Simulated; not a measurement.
# InAu in the L10 ordering: lattice stability ahead of a resistivity run, part 2 of 2

Question: is the lattice of InAu in the L10 ordering stable, and if so, what are its coupling constant and resistivity?

DFT PBE, scalar-relativistic, plane waves, PAW.

So far. Step 3 (Relaxing cell and atoms): The largest force is now zero by symmetry and the largest stress component 0.029 GPa. Step 4 (Tight relaxation): The largest force is now zero by symmetry and the largest stress component 5.2e-4 GPa, small enough for phonons. The relaxed cell has a = 3.457, c = 3.616 Å (conventional setting).

The structure was built from a prototype and need not be the compound's stable phase.

### 5. Phonons: q 2×2×2, k 4×4×4

Couplings are defined for a stable lattice alone, so phonons come first.

input.yaml reads:

```yaml
crystal:
  lattice:
    - [3.4572400742, 0.0, 0.0]
    - [0.0, 3.4572400742, 0.0]
    - [0.0, 0.0, 3.6163144506]
  atoms:
    - { symbol: Au, position: [0.0, 0.0, 0.0] }
    - { symbol: In, position: [0.5, 0.5, 0.5] }
kpoints:
  mp_grid: { grid: [4, 4, 4] }
hamiltonian:
  xc: pbe
scf:
  occupations: { method: methfessel_paxton, width: 0.2 }
output:
  eigenvalues: true
phonons:
  method: dfpt
  qmesh: [2, 2, 2]
  temperatures: { t_max: 1000, t_step: 50 }
  qpath:
    path:
      - [[0.0, 0.0, 0.0], [0.0, 0.5, 0.0], [0.5, 0.5, 0.0], [0.0, 0.0, 0.0], [0.0, 0.0, 0.5], [0.0, 0.5, 0.5], [0.5, 0.5, 0.5], [0.0, 0.0, 0.5]]
      - [[0.0, 0.5, 0.0], [0.0, 0.5, 0.5]]
      - [[0.5, 0.5, 0.0], [0.5, 0.5, 0.5]]
    npoints: 10
```

On the command line:

```console
dft run input.yaml --threads 4 --pin off --max-ram 8192MiB --backend cpu --events-out ev --progress --plain --runs-dir out
```

Numbers of over 12 decimals in the logs are rounded to 6 here.

Log:

```text
[...]
Crystal: 2 atoms, lattice volume = 43.224 Å³
Basis set: ecut = 420 eV, 857 PW (Γ), exchange–correlation on 48×48×50 points (8 copies of the dense FFT grid, shifted against one another)
Bands: 20, of which v1, the nominal top of the filled ones, is band 16 counted from 1 (15 counted from 0)
Symmetry: 16 space group operations
k-points: 18 of 64
[...]
SCF iter   1: F=—  HF=-18747.209211 eV  |F-HF|=—  |Δ(HF+E_count)|=         —  Δρ=2.29e-3  dr2=1.14e-3  ethr=1.77e-3  ⟨swp⟩=4.9  Hψ=1467  notcnv=0
[...]
SCF iter  10: F=-18747.209465 eV  HF=-18747.209465 eV  |F-HF|=3.64e-12  |Δ(HF+E_count)|=  7.28e-12  S|Δr|=    0.00e0  Δρ=6.04e-8  dr2=1.49e-12  ethr=1.00e-12  ⟨swp⟩=5.6  Hψ=1532  notcnv=0
SCF 1 converged in 10 iterations: F = -18747.209465 eV  dr2 = 1.49e-12
[...]
SCF iter   1: F=—  HF=-18747.209475 eV  |F-HF|=—  |Δ(HF+E_count)|=         —  Δρ=2.36e-7  dr2=1.83e-11  ethr=1.20e-8  ⟨swp⟩=3.6  Hψ=2562  notcnv=0
eigensolver tolerance schedule: the retry pair's looser diagonalisation over-reported the residual by 210297.32 of it (diagonalisation noise at 4.41 of the residual, at the tolerance the schedule requests for it); recorded, not acted on — ethr = c·dr2/N_el stays at c = 1.0e-1
[...]
SCF iter   2: F=—  HF=-18747.209465 eV  |F-HF|=—  |Δ(HF+E_count)|=   9.85e-6  S|Δr|=    0.00e0  Δρ=1.77e-7  dr2=1.27e-11  ethr=1.00e-12  ⟨swp⟩=3.1  Hψ=870  notcnv=0
SCF iter   3: F=-18747.209465 eV  HF=-18747.209465 eV  |F-HF|=3.64e-12  |Δ(HF+E_count)|=  1.82e-11  S|Δr|=    0.00e0  Δρ=1.14e-7  dr2=4.96e-12  ethr=1.00e-12  ⟨swp⟩=3.2  Hψ=905  notcnv=0
SCF 2 converged in 3 iterations: F = -18747.209465 eV  dr2 = 4.96e-12
phonons: the bands overlap, so this run is a metal and interpolates without the dipole-dipole term. If the crystal is really an insulator or semiconductor, its LO-TO splitting is missing
NSCF: frozen V_eff on 18 k-points
[...]
DFPT response loops at q = (0, 0, 0) (fractional): preconditioner auto → Kerker (q_TF=auto, 2.595 Å⁻¹) (partly filled bands, converged f_vac=0.000); β = 1.00, the filter's whole step (`scf.mixing.beta` (0.50) is not read by the response loops under this deck's `scf.mixing.preconditioner`; to damp them name `kerker` or `kerker_dos`, under which they read `scf.mixing.beta`, and type it under 1.00, their step now; both keys bind the ground state too); Broyden in place of MSR1
[...]
SCF converged after 10 iterations
Stability not checked: this state was not tested for a lower state beside it, because cold or Methfessel-Paxton smearing, or corrected tetrahedra, fill the levels in a way that the test cannot read (fill_not_monotonic; see scf.lower_state_search)
Free energy (F): -18747.209465 eV
[...]
Internal energy: -18747.207567 eV  (E = F + TS)
E sigma→0 (E₀):  -18747.208990 eV
Entropy (-TS):   -0.001897 eV (-0.949 meV/atom)
Fermi energy:    14.099526 eV
[...]
--- Band table (eV; the first three rows and the last of 18) ---
  k-point 0: bands = [... 12 lower, 10.5761, 10.5761, 10.6447, 16.7590, 17.8157, 17.8157, 18.7509, 23.3138]
  k-point 1: bands = [... 12 lower, 10.2685, 10.2685, 10.6286, 12.9321, 19.1610, 19.1610, 21.2360, 23.3841]
  k-point 2: bands = [... 12 lower, 10.0031, 10.0031, 10.6124, 11.2223, 22.0615, 22.0615, 22.8791, 22.9202]
  k-point 17: bands = [... 12 lower, 11.0197, 11.1529, 13.0643, 15.3327, 16.8480, 16.8480, 16.9490, 17.4097]
--- Phonons (Γ-DFPT): 4 representative perturbations + reference (Σ response iterations 12) ---
  ASR residual: 7.928e-5 → 0.000e0 eV/Å²; symmetrization residual: 4.398e-5 eV/Å²
  ASR residual per site (eV/Å²): 7.93e-5 1.71e-5
  Γ frequencies (cm⁻¹): 0.00 0.00 0.00 49.21 49.21 86.91
--- Phonons (arbitrary-q DFPT): 6 irreducible q on the 2×2×2 mesh ---
  q = [0.0000, 0.0000, 0.0000] (star 1, of the zone-centre solve; hermiticity 4.37e-5, symmetrization 1.67e-11): -0.00 -0.00 0.00 49.21 49.21 86.91
  q = [0.0000, 0.0000, -0.5000] (star 1, 4 solved perturbations in 90 linear systems a pass and spin channel, the states on 27 of 64 k-point pairs; hermiticity 1.67e-13, symmetrization 2.29e-12): 18.97 18.97 30.87 30.87 48.44 118.88
  q = [0.0000, -0.5000, 0.0000] (star 2, 6 solved perturbations on 27 of 64 k-point pairs; hermiticity 5.03e-8, symmetrization 3.16e-8): 37.91 43.40 50.49 54.04 55.89 106.02
[...]
sum rule: each row above includes the acoustic sum rule's correction from the zone centre's row sums; it moved no ω² by more than (0.33 cm⁻¹)²
  mesh force constants: q→R imaginary residual 4.38e-17; ASR residual 7.928e-5 → 0.000e0 eV/Å²; symmetrization residual 5.697e-16 eV/Å²
  interpolated dispersion: 93 rows × 6 modes
  density of states and harmonic sums: on the 18×18×18 q-mesh, interpolated from the force constants of a 2×2×2 supercell (no non-analytic term)
  largest difference from the sums on the solved wave vectors: F 1.01e-1 eV, S 1.27e-4 and C_V 2.60e-5 eV/K
  zero-point energy: 0.020399 eV/cell   skipped modes (ω ≤ 0): 304, of them read as no rigid motion or as one in doubt: 301 (5.734e-1 modes/cell left out, lowest -43.48 cm⁻¹)   left out of the sums: 9.57e-2 of the cell's modes: C_V's classical limit lies that fraction below 3 k_B per atom; for a crystal, a wire or a layer, F and S can be off by more, and a phonons.interpolated_qmesh denser along its periods is the remedy for the sampling
```

Elapsed: 15 s, on 4 threads of Arm Neoverse V2, shared host; peak memory 0.45 GiB; 55 s of CPU time.

In the SCF lines HF is the Harris–Foulkes energy and dr2 the Hartree energy of the density residual, in eV; the loop may stop once dr2 is under the threshold and the program's other checks hold. Hψ counts applications of the Hamiltonian.

Numbers from this step:

| Quantity | Value |
| --- | --- |
| share of imaginary modes in the plain interpolation between solved wavevectors | 0.092 |
| highest frequency, solved or plainly interpolated | 118.9 cm⁻¹ |

Solved on the 2×2×2 mesh alone; all other wavevectors are interpolated. The phonon branches at the labelled points (cm⁻¹):

```
    point  branch 1  branch 2  branch 3  branch 4  branch 5  branch 6
        Γ         0         0         0        49        49        87
  halfway        14        30        43        52        75        81
        X        38        43        50        54        56       106
  halfway        26        33        34        48        96       111
        M        19        19        29        46       116       116
  halfway        19        22        37        65        86        92
        Γ         0         0         0        49        49        87
  halfway        10        10        41        42        42       102
        Z        19        19        31        31        48       119
  halfway       -38        26        35        37        92       112
        R       -44       -22        42        46       108       115
  halfway        16        33        51        81       101       111
        A        54        58        58        90       104       104
  halfway       -32        24        49        75        95       106
        Z        19        19        31        31        48       119
jump to X        38        43        50        54        56       106
  halfway       -18         9        43        50        91       111
        R       -44       -22        42        46       108       115
jump to M        19        19        29        46       116       116
  halfway        41        41        44        72       111       111
        A        54        58        58        90       104       104
```

The phonon branches as a text plot (rows in cm⁻¹):

```
    116 |         ****           ****  ****        ***   *****
    109 |     ****    *         *    ****  **    **   ***  *  **
    102 |    *    *    *       *     *   ** *****         *     *
     95 |        *     *      *            **  ***       *
     88 |*  *           *  ***             * **   *     *       *
     82 | **    *        *          *              *           *
     75 |  *             **               *      *     *      *
     68 |   *           * *                         *        *
     61 | *  * *       *  *        *     *        *   *
     55 |  ****            *               ******    ***    *   *
     48 |** * *********    **** ***    **** *  * ***  * ****   *
     41 |    ****        **    *     ****  *   **  *  ****** **
     34 |  **  ****    **       ** **      *        ***     **
     28 | ** *   ******       *   * *           *  *** *    *
     21 | * *     ********       *** *    *      **
     14 |*               *** *  *     *  *
      7 |***              **  **                        *
      0 |*                 ***
     -6 |
    -13 |                                            *   *
    -20 |                          *   ** *             * **
    -27 |                                                *
    -33 |                           *    *       *  *
    -40 |                            ****         **      **
         Γ    X     M       Γ     Z     R    A      Z|X   R|M   A
```

Lowest modes at the softest wavevector of the mesh. The modes at q = (0.000, 0.500, 0.500) (shares of kinetic energy by element, %) (negative means imaginary):

```
mode  frequency (cm⁻¹)  Au %  In %
   1             -43.5    73    27
   2             -21.5    66    34
   3              41.8   100     0
   4              45.9     0   100
   5             107.6    34    66
   6             115.1    27    73
```

Displacements in mode 1 (-43.5 cm⁻¹), the largest set to 1, in the home cell:
```
Au1 0.00 0.00 1.00
In2 0.00 0.80 0.00
```

Displacements in mode 6 (115.1 cm⁻¹), the largest set to 1, in the home cell:
```
Au1  0.00  0.00  0.47
In2  0.00 -1.00  0.00
```

Among the solved wavevectors the lowest mode, translations apart, is -43.5 cm⁻¹, imaginary.

### 6. Phonons by linear response: q 2×2×2, k 6×6×6

An imaginary mode on so few k-points may come from the sampling, so the phonons are repeated with another k mesh.

Changes to input.yaml since step 5:

```diff
@@ -9,3 +9,3 @@
 kpoints:
-  mp_grid: { grid: [4, 4, 4] }
+  mp_grid: { grid: [6, 6, 6] }
 hamiltonian:
```

The mesh is denser.

Log:

```text
[...]
Crystal: 2 atoms, lattice volume = 43.224 Å³
Basis set: ecut = 420 eV, 857 PW (Γ), exchange–correlation on 48×48×50 points (8 copies of the dense FFT grid, shifted against one another)
Bands: 20, of which v1, the nominal top of the filled ones, is band 16 counted from 1 (15 counted from 0)
Symmetry: 16 space group operations
k-points: 40 of 216
[...]
SCF iter   1: F=—  HF=-18747.365929 eV  |F-HF|=—  |Δ(HF+E_count)|=         —  Δρ=2.52e-3  dr2=3.45e-3  ethr=1.77e-3  ⟨swp⟩=4.9  Hψ=3279  notcnv=0
[...]
SCF iter   9: F=-18747.365629 eV  HF=-18747.365629 eV  |F-HF|=3.64e-12  |Δ(HF+E_count)|=  2.18e-11  S|Δr|=    0.00e0  Δρ=1.14e-7  dr2=6.07e-12  ethr=1.00e-12  ⟨swp⟩=4.5  Hψ=3764  notcnv=0
[...]
SCF 1 converged in 9 iterations: F = -18747.365629 eV  dr2 = 6.07e-12
[...]
SCF iter   2: F=-18747.365629 eV  HF=-18747.365629 eV  |F-HF|=7.28e-12  |Δ(HF+E_count)|=   3.77e-9  S|Δr|=    0.00e0  Δρ=1.24e-7  dr2=4.78e-12  ethr=1.00e-12  ⟨swp⟩=3.1  Hψ=3655  notcnv=0
SCF 2 converged in 2 iterations: F = -18747.365629 eV  dr2 = 4.78e-12
[...]
SCF converged after 9 iterations
[...]
Free energy (F): -18747.365629 eV
[...]
Internal energy: -18747.358507 eV  (E = F + TS)
E sigma→0 (E₀):  -18747.363848 eV
Entropy (-TS):   -0.007122 eV (-3.561 meV/atom)
Fermi energy:    14.251554 eV
Step filling:    the computed levels leave a gap of 0.0436 eV = 0.2 smearing widths at the electron count; against every level under it full and every level over it empty, smearing changes F+E_penalty+E_count by -3.383 meV and its σ→0 estimate by -1.603 meV
[...]
--- Band table (eV; the first three rows and the last of 40) ---
  k-point 0: bands = [... 12 lower, 10.6180, 10.6180, 10.6982, 16.7681, 17.8245, 17.8245, 18.7687, 23.3301]
  k-point 1: bands = [... 12 lower, 10.4567, 10.4567, 10.6901, 14.3261, 18.4493, 18.4493, 20.6148, 23.5543]
  k-point 2: bands = [... 12 lower, 10.1702, 10.1702, 10.6738, 11.9117, 20.1031, 20.1031, 21.7200, 23.2440]
  k-point 39: bands = [... 12 lower, 11.0619, 11.2065, 13.0787, 15.3468, 16.8610, 16.8610, 16.9537, 17.4330]
[...]
ASR residual: 3.184e-5 → 0.000e0 eV/Å²; symmetrization residual: 4.882e-5 eV/Å²
  ASR residual per site (eV/Å²): 1.23e-5 3.18e-5
  Γ frequencies (cm⁻¹): 0.00 0.00 0.00 72.52 72.52 75.83
--- Phonons (arbitrary-q DFPT): 6 irreducible q on the 2×2×2 mesh ---
[...]
interpolated dispersion: 93 rows × 6 modes
[...]
```

It took 29 s on 4 threads; peak memory 0.51 GiB.

This step gave:

```yaml
share_of_imaginary_modes_in_the_plain_interpolation_between_solved_wavevectors: 0.1739
highest_frequency_solved_or_plainly_interpolated: 120.8 cm⁻¹
```

Solved on the 2×2×2 mesh alone; all other wavevectors are interpolated. The phonon branches at the labelled points (cm⁻¹):

```
    point  branch 1  branch 2  branch 3  branch 4  branch 5  branch 6
        Γ         0         0         0        72        72        76
  halfway        15        18        42        64        68        97
        X        30        34        49        51        54       121
  halfway       -18        -7        18        48        90       114
        M       -43       -25       -25        41       109       109
  halfway       -12        -5        39        59        88        97
        Γ         0         0         0        72        72        76
  halfway        15        15        38        64        64        92
        Z        30        30        44        50        50       110
  halfway       -22        -8        15        45        84       102
        R       -43       -32       -26        39        97       101
  halfway        19        25        27        77        95       101
        A        47        51        51        90       101       101
  halfway       -20         9        30        74        85        98
        Z        30        30        44        50        50       110
jump to X        30        34        49        51        54       121
  halfway       -22       -11        22        45        84       110
        R       -43       -32       -26        39        97       101
jump to M       -43       -25       -25        41       109       109
  halfway        14        29        29        70       106       106
        A        47        51        51        90       101       101
```

The phonon branches as a text plot (rows in cm⁻¹):

```
    117 |    *****                                    **
    111 |         *****          ***                 *  *   *
    104 |   *      *  **        *   **  *******   ***    *** ****
     97 |         *    **             ***** ******        **
     90 |  *     *      **     *     *     ******        *      *
     83 | *              **   *            *     *      *      *
     76 |*      *         ****      *            **
     70 |***              *****           *       **   *      *
     63 |   *            *     *   *               **        *
     56 |    ***       **       *        *          ***
     49 |    ** ***              ****       ****     ***    *   *
     42 |   *  *   **** ***     ***  ****   * ***     * ****   *
     35 |  *  **               *           *   **    **        *
     29 | *  ****      *      *  ***            ********      *
     22 |   *   **              *  **               *   *    *
     15 |* *               *   *    *     *            * *    *
      8 | *       *      **  **           *      * *
      1 |*                 ***
     -5 |        *      **          *              *
    -12 |             * *            *   *        *     *
    -19 |        ***   *             **  **      **     *** **
    -26 |         *****                **                 **
    -33 |                            *****               * *
    -40 |          ****                **                 ***
         Γ    X     M       Γ     Z     R    A      Z|X   R|M   A
```

Lowest modes at the softest wavevector of the mesh. Modes at q = (0.500, 0.500, 0.000), with each element's share of the kinetic energy (negative means imaginary):

```
mode  frequency (cm⁻¹)  Au %  In %
   1             -43.0   100     0
   2             -25.3    77    23
   3             -25.3    77    23
   4              41.3     0   100
   5             109.3    23    77
   6             109.3    23    77
```

Displacements in mode 1 (-43.0 cm⁻¹), the largest set to 1, in the home cell:
```
Au1 0.00 0.00 1.00
In2 0.00 0.00 0.00
```

Displacements in mode 6 (109.3 cm⁻¹), the largest set to 1, in the home cell:
```
Au1  0.00  0.41  0.00
In2 -1.00  0.00  0.00
```

Phonopy on the run's constants, 17x17x15 mesh, Gaussian sigma 2.0 cm⁻¹. Table of modes by wavenumber; read off at these points; values in 1/cm⁻¹/cell:

```
wavenumber (cm⁻¹)       Au       In
            -50.0        0        0
            -40.0  0.00431   1.6e-5
            -30.0   0.0115   9.7e-4
            -20.0   0.0318  0.00591
            -14.9   0.0439   0.0103
            -10.0   0.0351  0.00835
              0.0  0.00655  0.00178
             10.0   0.0380   0.0111
             20.0   0.0481  0.00906
             25.0   0.0528  0.00713
             30.0   0.0404  0.00475
             40.0   0.0355  0.00527
             50.0  0.00298   0.0203
             60.0  0.00560   0.0277
             70.0  0.00994   0.0358
             80.0  0.00801   0.0314
             90.0  0.00968   0.0432
             95.4   0.0118   0.0565
            100.0  0.00907   0.0587
            110.0  0.00295   0.0252
            120.0   5.0e-5  0.00322
            130.0        0        0
```

No LO-TO term; unit eigenvectors of the mass-weighted matrix. The modes at Γ (shares of kinetic energy by element, %):

```
mode  frequency (cm⁻¹)  symmetry  Au %  In %
   1               0.0   unnamed    63    37
   2               0.0   unnamed    63    37
   3               0.0   unnamed    63    37
   4              72.5        Eu    37    63
   5              72.5        Eu    37    63
   6              75.8       A2u    37    63
```

Displacements in mode 5 (72.5 cm⁻¹), the largest set to 1:
```
Au1 -0.58  0.00  0.00
In2  1.00  0.00  0.00
```

Displacements in mode 6 (75.8 cm⁻¹), the largest set to 1:
```
Au1  0.00  0.00 -0.58
In2  0.00  0.00  1.00
```

Among the solved wavevectors the lowest mode, translations apart, is -43 cm⁻¹, imaginary.

### 7. Outcome

```
phonon run of the rows without a label of their own : PBE, q 2×2×2, k 6×6×6
softest mode on the q mesh                          : -43 cm⁻¹ at q = (0.5, 0.5, 0)
highest frequency, solved or plainly interpolated   : 121 cm⁻¹
```

**Reading.** The lattice is dynamically unstable at this level: a mode at q = (0.5, 0.5, 0) is imaginary, 43i cm⁻¹, so no harmonic coupling constant or resistivity is defined for this structure. These meshes are coarse, and single modes of a metal can move by tens of cm⁻¹ with the k mesh. The mode is weak and these meshes are coarse, so a denser k mesh or another smearing could remove it. Spin–orbit coupling, left out here, matters for Au. The structure was built by hand as an ordered model, and its stability against other phases was not tested.

[Logs are printed without paths, hosts, clocks, repeated set-up lines and the standing remarks that a program may print on its own settings, such as how far it seeks lower states.]

[Hosts, paths, dates, database ids (printed as entryN), source tags and the programs' standing remarks are cut or masked in the printed files.]
